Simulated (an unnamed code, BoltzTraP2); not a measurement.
# KNaF2 (invented, alpha-NaFeO2 type): band edges against volume, part 2 of 4

Aim: follow the gap, extrema and masses of KNaF2 (invented, alpha-NaFeO2 type) with volume. The cell was relaxed beforehand at this level; its volume lies 5.0 % under that of the starting entry.

unnamed code; DFT PBEsol, scalar-relativistic, plane waves, PAW.

So far, gap on the ground-state mesh (eV): step 2 (tighter thresholds) 6.08; step 3 (curvature at the band edges) 6.08.

### Step 4. Another volume, V/V0 1.06

Only what the input leaves free is relaxed, among it some of the cell's degrees of freedom.

The next volume of the series.

The cell differs from the one that the last finished run ended in (a 6.144 → 6.265 Å, b 6.144 → 6.265 Å, c 6.144 → 6.265 Å).

File input.yaml:

```yaml
crystal:
  lattice:
    - [1.7835418794, 1.0297283842, 5.9167847784]
    - [-1.7835418794, 1.0297283842, 5.9167847784]
    - [0.0, -2.0594567684, 5.9167847784]
  atoms:
    - { symbol: Na, position: [1.0, 0.0, 0.0] }
    - { symbol: K, position: [0.5, 0.5, 0.5] }
    - { symbol: F, position: [0.2600061233, 0.2600061233, 0.2600061233] }
    - { symbol: F, position: [0.7399938767, 0.7399938767, 0.7399938767] }
kpoints:
  mp_grid: { grid: [9, 9, 9] }
hamiltonian:
  xc: pbesol
scf:
  occupations: { method: gaussian, width: 0.02 }
output:
  forces: true
  stress: true
  eigenvalues: true
relax:
  adjacent_minimum: "off"
  f_tol: 0.001
  max_steps: 60
  cell: { stress_tol: 0.02, fix: [volume] }
```

Started as:

```console
> dft run input.yaml --threads 4 --pin off --max-ram 8192MiB --backend cpu --events-out ev --progress --plain --runs-dir out
```

Numbers of over 12 decimals in the logs are rounded to 6 here.

The program printed:

```text
[...]
Crystal: 4 atoms, lattice volume = 65.199 Å³
Basis set: ecut = 420 eV, 1255 PW (Γ), FFT grids on a1−a3, a2−a3, a3, exchange–correlation on 48×48×90 points (8 copies of the dense FFT grid, shifted against one another)
Bands: 20, of which v1, the nominal top of the filled ones, is band 16 counted from 1 (15 counted from 0)
Symmetry: 12 space group operations
[...]
--- Relaxed structure (3 steps of the walk, 3 accepted, 1 SCFs on fresh bases) ---
[...]
cell:  # Å, volume = 65.1993 Å³
    - [1.785302, 1.030745, 5.905121]
    - [-1.785302, 1.030745, 5.905121]
    - [0, -2.061490, 5.905121]
  atoms:
    - { symbol: Na, position: [1.0, 0.0, 0.0] }
    - { symbol: K, position: [0.5, 0.5, 0.5] }
    - { symbol: F, position: [0.259305, 0.259305, 0.259305] }
    - { symbol: F, position: [0.740695, 0.740695, 0.740695] }
[key lines of the parts left out:]
SCF converged after 6 iterations
Free energy (F): -4597.874279 eV
Fermi energy:    3.913090 eV
P = ⅓ Tr σ = -1.9576 GPa (-19.576 kbar)
```

The job ended after 5.5 s (4 threads of Arm Neoverse V2, shared host; peak memory 0.41 GiB).

Relaxation path:

| step | energy less that of the first step (eV) | largest force component (eV/Å) | pressure (GPa) | volume (Å³) |
| --- | --- | --- | --- | --- |
| 1 | 0.0000 | 0.0614 | -2.02 | 65.20 |
| 2 | -0.0008 | 0.0030 | -1.95 | 65.20 |
| 3 | -0.0008 | 0.0002 | -1.96 | 65.20 |
| 4* | -0.0008 | 0.0002 | -1.96 | 65.20 |

Relaxation steps marked * repeat the geometry before them on a plane-wave basis chosen anew for their cell, so energy and pressure can jump there.

Forces are held to the 12 operations that the run works with; a distortion that breaks them can't arise in this run.

| conventional cell, symmetrised | before | after | change |
| --- | --- | --- | --- |
| a (Å) | 3.567 | 3.571 | +0.1 % |
| b (Å) | 3.567 | 3.571 | +0.1 % |
| c (Å) | 17.750 | 17.715 | -0.2 % |
| volume (Å³/atom) | 16.30 | 16.30 | -0.0 % |

The atoms that moved most (Å, as changes of fractional coordinates times the final cell):

| atom | dx | dy | dz | length |
| --- | --- | --- | --- | --- |
| F4 | 0.000 | 0.000 | 0.012 | 0.012 |
| F3 | 0.000 | 0.000 | -0.012 | 0.012 |

Final coordinates:

```cif
data_structure
_symmetry_space_group_name_H-M 'P 1'
_symmetry_Int_Tables_number 1
_cell_length_a 6.2546
_cell_length_b 6.2546
_cell_length_c 6.2546
_cell_angle_alpha 33.170
_cell_angle_beta 33.170
_cell_angle_gamma 33.170
_cell_volume 65.20
loop_
_atom_site_label
_atom_site_type_symbol
_atom_site_fract_x
_atom_site_fract_y
_atom_site_fract_z
_atom_site_occupancy
Na1 Na 0.00000 0.00000 0.00000 1
K2 K 0.50000 0.50000 0.50000 1
F3 F 0.25931 0.25931 0.25931 1
F4 F 0.74069 0.74069 0.74069 1
```

The relaxation ends with a largest force component of 1.6e-4 eV/Å.

### Step 5. Bands over the whole zone, V/V0 1.06

Transport needs the bands over the whole zone. They are solved at fixed density on 18×18×18 points, with empty bands.

File input.yaml:

```yaml
crystal:
  lattice:
    - [1.785302453, 1.0307448518, 5.905120874]
    - [-1.785302453, 1.0307448518, 5.905120874]
    - [0.0, -2.0614897036, 5.905120874]
  atoms:
    - { symbol: Na, position: [1.0, 0.0, 0.0] }
    - { symbol: K, position: [0.5, 0.5, 0.5] }
    - { symbol: F, position: [0.2593052121, 0.2593052121, 0.2593052121] }
    - { symbol: F, position: [0.7406947879, 0.7406947879, 0.7406947879] }
kpoints:
  mp_grid: { grid: [9, 9, 9] }
  band_path:
    path:
      - [[0.0, 0.0, 0.0], [0.5, 0.5, 0.5], [0.8130213, 0.1869787, 0.5]]
      - [[0.5, -0.1869787, 0.1869787], [0.5, 0.0, 0.0], [0.0, 0.0, 0.0], [0.34348935, -0.34348935, 0.0]]
      - [[0.65651065, 0.0, 0.34348935], [0.5, 0.0, 0.5], [0.0, 0.0, 0.0]]
    npoints: 8
hamiltonian:
  xc: pbesol
scf:
  occupations: { method: gaussian, width: 0.01 }
  n_extra_bands: 10
output:
  eigenvalues: true
  boltztrap: { nscf_kmesh: [18, 18, 18] }
checkpoint:
  read: start.run
  write: ck
  compress: false
  write_wavefunctions: false
  write_every: 100000
```

The program printed:

```text
[...]
Crystal: 4 atoms, lattice volume = 65.199 Å³
Basis set: ecut = 420 eV, 1255 PW (Γ), FFT grids on a1−a3, a2−a3, a3
Bands: 26, of which v1, the nominal top of the filled ones, is band 16 counted from 1 (15 counted from 0)
Symmetry: 12 space group operations
[...]
k-points: 85 of 729
[...]
SCF iter   3: F=-4597.874427 eV  HF=-4597.874427 eV  |F-HF|=3.67e-10  |Δ(HF+E_count)|=  7.53e-10  Δρ=6.43e-7  dr2=1.08e-10  ethr=1.92e-12  ⟨swp⟩=1.0  Hψ=6100  notcnv=0
SCF 1 converged in 3 iterations: F = -4597.874427 eV  dr2 = 1.08e-10
[...]
SCF converged after 3 iterations
Free energy (F): -4597.874427 eV
[...]
Internal energy: -4597.874427 eV  (E = F + TS)
E sigma→0 (E₀):  -4597.874427 eV
Fermi energy:    3.913274 eV
[...]
--- Band table (eV; the first three rows and the last of 85) ---
  k-point 0: bands = [... 12 lower, 0.6892, 0.9658, 0.9658, 1.0069, 6.8196, 10.1149, 11.1200, 12.2921, ... 6 higher]
  k-point 1: bands = [... 12 lower, 0.6810, 0.8259, 0.9490, 0.9724, 7.1717, 10.2466, 11.0048, 12.2931, ... 6 higher]
  k-point 2: bands = [... 12 lower, 0.5931, 0.6538, 0.8897, 0.9133, 8.0701, 10.2493, 11.1052, 12.3858, ... 6 higher]
  k-point 84: bands = [... 12 lower, 0.7920, 0.8274, 0.8340, 0.8355, 8.5128, 8.7057, 10.8704, 11.8989, ... 6 higher]
```

Run time: 7.8 s. Hardware: 4 threads; peak memory 0.64 GiB; 30 s of CPU time.

Numbers from this step:

```
free energy : -4597.8744 eV
```

The electronic bands at the labelled points (eV, zero at the Fermi level of the run; v1 is the highest filled band, c1 the lowest empty one):

| point | v4 | v3 | v2 | v1 | c1 | c2 | c3 |
| --- | --- | --- | --- | --- | --- | --- | --- |
| Γ | -3.22 | -2.95 | -2.95 | -2.91 | 2.91 | 6.20 | 7.21 |
| halfway | -3.18 | -3.09 | -2.99 | -2.99 | 3.36 | 5.70 | 6.95 |
| T | -3.10 | -3.10 | -3.08 | -3.08 | 4.39 | 4.57 | 6.81 |
| halfway | -3.25 | -3.19 | -3.05 | -3.02 | 5.52 | 5.75 | 7.04 |
| H2 | -3.52 | -3.42 | -3.12 | -3.08 | 6.61 | 6.98 | 7.94 |
| jump to H0 | -3.52 | -3.42 | -3.12 | -3.08 | 6.61 | 6.98 | 7.94 |
| halfway | -3.35 | -3.31 | -3.22 | -3.08 | 6.17 | 7.22 | 7.27 |
| L | -3.42 | -3.34 | -3.05 | -3.04 | 5.64 | 6.91 | 7.51 |
| halfway | -3.34 | -3.27 | -3.04 | -3.01 | 4.43 | 6.25 | 7.33 |
| Γ | -3.22 | -2.95 | -2.95 | -2.91 | 2.91 | 6.20 | 7.21 |
| halfway | -3.35 | -3.26 | -3.14 | -3.08 | 4.92 | 6.55 | 7.04 |
| S0 | -3.50 | -3.39 | -3.17 | -3.07 | 6.66 | 6.96 | 7.83 |
| jump to S2 | -3.50 | -3.39 | -3.17 | -3.07 | 6.66 | 6.96 | 7.83 |
| halfway | -3.41 | -3.34 | -3.16 | -3.04 | 5.91 | 7.39 | 7.78 |
| F | -3.26 | -3.21 | -3.17 | -3.11 | 5.54 | 7.42 | 7.64 |
| halfway | -3.28 | -3.23 | -3.07 | -3.05 | 4.56 | 6.50 | 6.84 |
| Γ | -3.22 | -2.95 | -2.95 | -2.91 | 2.91 | 6.20 | 7.21 |

The electronic bands as a text plot (rows in eV, shown from -4.1 to 6.7 only; labels by their first letter):

```
    6.5 |            +++ +    ++   ++    ++++++++++      ++++++
    6.1 |++        +++    ++    +++  ++++          ++          ++
    5.6 |  +      +         +++++            ++      +++++
    5.2 |   +    +               +                        +
    4.7 |    ++++                           +              ++
    4.3 |    +++                  +        +
    3.8 |   +                      +                         +
    3.4 |  +                        +    ++                   +
    2.9 |++                          ++++                      ++
    2.5 |
    2.0 |
    1.6 |
    1.1 |
    0.7 |
    0.2 |
   -0.2 |
   -0.7 |
   -1.1 |
   -1.6 |
   -2.0 |
   -2.5 |
   -2.9 |************************************** *****************
   -3.4 |********************************************************
   -3.8 |********************************************************
         Γ   T        H|H    L         Γ         S|S   F        Γ
```

On this path the gap is direct, 5.81 eV, with the valence top at Γ and the conduction bottom at Γ.

### Step 6. Effective masses, V/V0 1.06

input.yaml, the sections that differ from step 5:

```yaml
kpoints:
  mp_grid: { grid: [9, 9, 9] }
output:
  eigenvalues: true
  eigenstates:
    kpoints:
      - [0.0, 0.0, 0.0]
      - [0.002273118, -0.002273118, 0.0]
      - [0.001312385, 0.001312385, -0.00262477]
      - [0.007518633, 0.007518633, 0.007518633]
      - [0.002535333, -0.000679341, -0.001855993]
      - [0.000679341, -0.002535333, 0.001855993]
      - [0.006923814, 0.00370914, 0.005316477]
      - [-0.00370914, -0.006923814, -0.005316477]
      [... 151 more points cut here ...]
# crystal, hamiltonian, scf, checkpoint: as in step 5
```

The program printed:

```text
[...]
Crystal: 4 atoms, lattice volume = 65.199 Å³
Basis set: ecut = 420 eV, 1255 PW (Γ), FFT grids on a1−a3, a2−a3, a3
Bands: 26, of which v1, the nominal top of the filled ones, is band 16 counted from 1 (15 counted from 0)
Symmetry: 12 space group operations
[...]
k-points: 85 of 729
[...]
--- Band table (eV; the first three rows and the last of 85) ---
  k-point 0: bands = [... 12 lower, 0.6892, 0.9658, 0.9658, 1.0069, 6.8196, 10.1149, 11.1200, 12.2921, ... 6 higher]
  k-point 1: bands = [... 12 lower, 0.6810, 0.8259, 0.9490, 0.9724, 7.1717, 10.2466, 11.0048, 12.2931, ... 6 higher]
  k-point 2: bands = [... 12 lower, 0.5931, 0.6538, 0.8897, 0.9133, 8.0701, 10.2493, 11.1052, 12.3858, ... 6 higher]
  k-point 84: bands = [... 12 lower, 0.7920, 0.8274, 0.8340, 0.8355, 8.5128, 8.7057, 10.8704, 11.8989, ... 6 higher]
[key lines of the parts left out:]
SCF converged after 3 iterations
Free energy (F): -4597.874427 eV
Fermi energy:    3.913274 eV
```

Elapsed: 3.2 s, on 4 threads; peak memory 0.4 GiB; 12 s of CPU time.

Principal masses from central differences at 0.008 and 0.03 1/Å; none where several bands meet, where no mass tensor could be fitted or where the gap at the point is too small for a parabola; further search points (duplicates, points on the flank of a listed extremum, points without a mass tensor) are left out. Band extrema:

| band | point | k1 | k2 | k3 | valleys in the zone | degeneracy | E - E_VBM (eV) | direct gap there (eV) | m1 (m_e) | m2 (m_e) | m3 (m_e) | DOS mass of one valley (m_e) | conductivity mass (m_e) | non-parabolicity (1/eV) |
| --- | --- | --- | --- | --- | --- | --- | --- | --- | --- | --- | --- | --- | --- | --- |
| conduction | Γ | 0 | 0 | 0 | 1 | 1 | 5.813 | 5.813 | 0.541 | 0.541 | 0.562 | 0.548 | 0.548 | - |
| valence | Γ | 0 | 0 | 0 | 1 | 1 | 0 | 5.813 | 1.48 | 5.4 | 5.48 | 3.52 | 2.87 | - |

At V/V0 = 1.06 the gap is 5.81 eV, from Γ to Γ, against 6.08 eV (Γ to Γ) at 1.

### Step 7. Another volume, V/V0 1.03

The next volume of the series.

The cell differs from the one that the last finished run ended in (a 6.255 → 6.205 Å, b 6.255 → 6.205 Å, c 6.255 → 6.205 Å).

File input.yaml:

```yaml
crystal:
  lattice:
    - [1.7665547341, 1.0199208513, 5.860431023]
    - [-1.7665547341, 1.0199208513, 5.860431023]
    - [0.0, -2.0398417026, 5.860431023]
  atoms:
    - { symbol: Na, position: [1.0, 0.0, 0.0] }
    - { symbol: K, position: [0.5, 0.5, 0.5] }
    - { symbol: F, position: [0.2600061233, 0.2600061233, 0.2600061233] }
    - { symbol: F, position: [0.7399938767, 0.7399938767, 0.7399938767] }
kpoints:
  mp_grid: { grid: [9, 9, 9] }
hamiltonian:
  xc: pbesol
scf:
  occupations: { method: gaussian, width: 0.02 }
output:
  forces: true
  stress: true
  eigenvalues: true
relax:
  adjacent_minimum: "off"
  f_tol: 0.001
  max_steps: 60
  cell: { stress_tol: 0.02, fix: [volume] }
```

The program printed:

```text
[...]
Crystal: 4 atoms, lattice volume = 63.354 Å³
Basis set: ecut = 420 eV, 1231 PW (Γ), FFT grids on a1−a3, a2−a3, a3, exchange–correlation on 48×48×90 points (8 copies of the dense FFT grid, shifted against one another)
Bands: 20, of which v1, the nominal top of the filled ones, is band 16 counted from 1 (15 counted from 0)
Symmetry: 12 space group operations
[...]
--- Relaxed structure (2 steps of the walk, 2 accepted, 1 SCFs on fresh bases) ---
[...]
cell:  # Å, volume = 63.3540 Å³
    - [1.767358, 1.020385, 5.855102]
    - [-1.767358, 1.020385, 5.855102]
    - [0, -2.040770, 5.855102]
  atoms:
    - { symbol: Na, position: [1.0, 1.1102230246251565e-16, 0.0] }
    - { symbol: K, position: [0.5, 0.5, 0.5] }
    - { symbol: F, position: [0.259652, 0.259652, 0.259652] }
    - { symbol: F, position: [0.740348, 0.740348, 0.740348] }
[key lines of the parts left out:]
SCF converged after 6 iterations
Free energy (F): -4597.891830 eV
Fermi energy:    4.184617 eV
P = ⅓ Tr σ = -1.0636 GPa (-10.636 kbar)
```

The job ended after 4.2 s (4 threads; peak memory 0.41 GiB; 15 s of CPU time).

Relaxation path:

| step | energy less that of the first step (eV) | largest force component (eV/Å) | pressure (GPa) | volume (Å³) |
| --- | --- | --- | --- | --- |
| 1 | 0.0000 | 0.0329 | -1.10 | 63.35 |
| 2 | -0.0002 | 0.0001 | -1.06 | 63.35 |
| 3* | -0.0002 | 0.0002 | -1.06 | 63.35 |

Relaxation steps marked * repeat the geometry before them on a plane-wave basis chosen anew for their cell, so energy and pressure can jump there.

The run keeps the 12 symmetry operations that it works with, so distortions that break them were not tested.

| conventional cell, symmetrised | before | after | change |
| --- | --- | --- | --- |
| a (Å) | 3.533 | 3.535 | +0.0 % |
| b (Å) | 3.533 | 3.535 | +0.0 % |
| c (Å) | 17.581 | 17.565 | -0.1 % |
| volume (Å³/atom) | 15.84 | 15.84 | -0.0 % |

The cell shrank by 0.0 % in volume. First to last step the energy falls by 0.000 eV, across changes of basis; the largest move, 0.006 Å, is that of F3 and 1 other atom alike.

### Step 8. Bands over the whole zone, V/V0 1.03

File input.yaml:

```yaml
crystal:
  lattice:
    - [1.767358401, 1.0203848486, 5.8551024339]
    - [-1.767358401, 1.0203848486, 5.8551024339]
    - [0.0, -2.0407696971, 5.8551024339]
  atoms:
    - { symbol: Na, position: [1.0, 0.0, 0.0] }
    - { symbol: K, position: [0.5, 0.5, 0.5] }
    - { symbol: F, position: [0.2596519025, 0.2596519025, 0.2596519025] }
    - { symbol: F, position: [0.7403480975, 0.7403480975, 0.7403480975] }
kpoints:
  mp_grid: { grid: [9, 9, 9] }
  band_path:
    path:
      - [[0.0, 0.0, 0.0], [0.5, 0.5, 0.5], [0.813086, 0.186914, 0.5]]
      - [[0.5, -0.186914, 0.186914], [0.5, 0.0, 0.0], [0.0, 0.0, 0.0], [0.343457, -0.343457, 0.0]]
      - [[0.656543, 0.0, 0.343457], [0.5, 0.0, 0.5], [0.0, 0.0, 0.0]]
    npoints: 8
hamiltonian:
  xc: pbesol
scf:
  occupations: { method: gaussian, width: 0.01 }
  n_extra_bands: 10
output:
  eigenvalues: true
  boltztrap: { nscf_kmesh: [18, 18, 18] }
checkpoint:
  read: start.run
  write: ck
  compress: false
  write_wavefunctions: false
  write_every: 100000
```

The program printed:

```text
[...]
Crystal: 4 atoms, lattice volume = 63.354 Å³
Basis set: ecut = 420 eV, 1231 PW (Γ), FFT grids on a1−a3, a2−a3, a3
Bands: 26, of which v1, the nominal top of the filled ones, is band 16 counted from 1 (15 counted from 0)
Symmetry: 12 space group operations
[...]
k-points: 85 of 729
[...]
--- Band table (eV; the first three rows and the last of 85) ---
  k-point 0: bands = [... 12 lower, 0.8740, 1.1668, 1.1668, 1.2125, 7.1571, 10.3939, 11.4965, 12.5637, ... 6 higher]
  k-point 1: bands = [... 12 lower, 0.8656, 1.0208, 1.1496, 1.1758, 7.5185, 10.5321, 11.3402, 12.5960, ... 6 higher]
  k-point 2: bands = [... 12 lower, 0.7811, 0.8379, 1.0885, 1.1129, 8.4366, 10.5273, 11.4054, 12.7235, ... 6 higher]
  k-point 84: bands = [... 12 lower, 0.9821, 1.0233, 1.0306, 1.0307, 8.8644, 9.0814, 11.1309, 12.1673, ... 6 higher]
[key lines of the parts left out:]
SCF converged after 3 iterations
Free energy (F): -4597.891975 eV
Fermi energy:    4.184793 eV
```

Run time: 8.4 s. Hardware: 4 threads; peak memory 0.62 GiB.

Electronic bands along the path, in eV, zero at the Fermi level of the run; v1 is the highest filled band, c1 the lowest empty one:

| point | v4 | v3 | v2 | v1 | c1 | c2 | c3 |
| --- | --- | --- | --- | --- | --- | --- | --- |
| Γ | -3.31 | -3.02 | -3.02 | -2.97 | 2.97 | 6.21 | 7.31 |
| halfway | -3.27 | -3.16 | -3.06 | -3.06 | 3.43 | 5.77 | 6.98 |
| T | -3.17 | -3.17 | -3.16 | -3.16 | 4.46 | 4.68 | 6.79 |
| halfway | -3.34 | -3.27 | -3.13 | -3.09 | 5.63 | 5.82 | 7.03 |
| H2 | -3.61 | -3.51 | -3.19 | -3.15 | 6.62 | 7.00 | 8.02 |
| jump to H0 | -3.61 | -3.51 | -3.19 | -3.15 | 6.62 | 7.00 | 8.02 |
| halfway | -3.44 | -3.40 | -3.30 | -3.15 | 6.15 | 7.31 | 7.37 |
| L | -3.51 | -3.43 | -3.12 | -3.11 | 5.60 | 7.00 | 7.66 |
| halfway | -3.42 | -3.36 | -3.12 | -3.08 | 4.53 | 6.25 | 7.36 |
| Γ | -3.31 | -3.02 | -3.02 | -2.97 | 2.97 | 6.21 | 7.31 |
| halfway | -3.44 | -3.34 | -3.23 | -3.15 | 5.02 | 6.54 | 7.06 |
| S0 | -3.60 | -3.48 | -3.24 | -3.14 | 6.68 | 6.98 | 7.90 |
| jump to S2 | -3.60 | -3.48 | -3.24 | -3.14 | 6.68 | 6.98 | 7.90 |
| halfway | -3.50 | -3.43 | -3.23 | -3.11 | 5.88 | 7.49 | 7.86 |
| F | -3.35 | -3.30 | -3.25 | -3.18 | 5.49 | 7.54 | 7.74 |
| halfway | -3.36 | -3.31 | -3.15 | -3.13 | 4.66 | 6.48 | 6.91 |
| Γ | -3.31 | -3.02 | -3.02 | -2.97 | 2.97 | 6.21 | 7.31 |

The electronic bands as a text plot (rows in eV, shown from -4.2 to 6.8 only; labels by their first letter):

```
    6.5 |          ++ ++ +    ++   ++    ++++++++++      ++++++
    6.1 |++        +++    ++    +++  ++++          ++          ++
    5.6 |  +      +         +++++            ++      +++++
    5.2 |   +    +               +          +             +
    4.7 |    ++++                 +                        ++
    4.3 |    +                             +
    3.8 |   +                      +     ++                  +
    3.3 |  +                        +   +                     +
    2.9 |++                          +++                       ++
    2.4 |
    2.0 |
    1.5 |
    1.1 |
    0.6 |
    0.2 |
   -0.3 |
   -0.8 |
   -1.2 |
   -1.7 |
   -2.1 |
   -2.6 |
   -3.0 |********************************************************
   -3.5 |********************************************************
   -3.9 |********************************************************
         Γ   T        H|H    L         Γ         S|S   F        Γ
```

On this path the gap is direct, 5.94 eV, with the valence top at Γ and the conduction bottom at Γ.

(Continued in part 3 of 4.)

[Launcher and loader lines and one remark on files are left out of these logs.]

[Logs are printed without paths, hosts, clocks, repeated set-up lines and the standing remarks that a program may print on its own settings, such as how far it seeks lower states.]

[Hosts, paths, dates, database ids (printed as entryN), source tags and the programs' standing remarks are cut or masked in the printed files.]
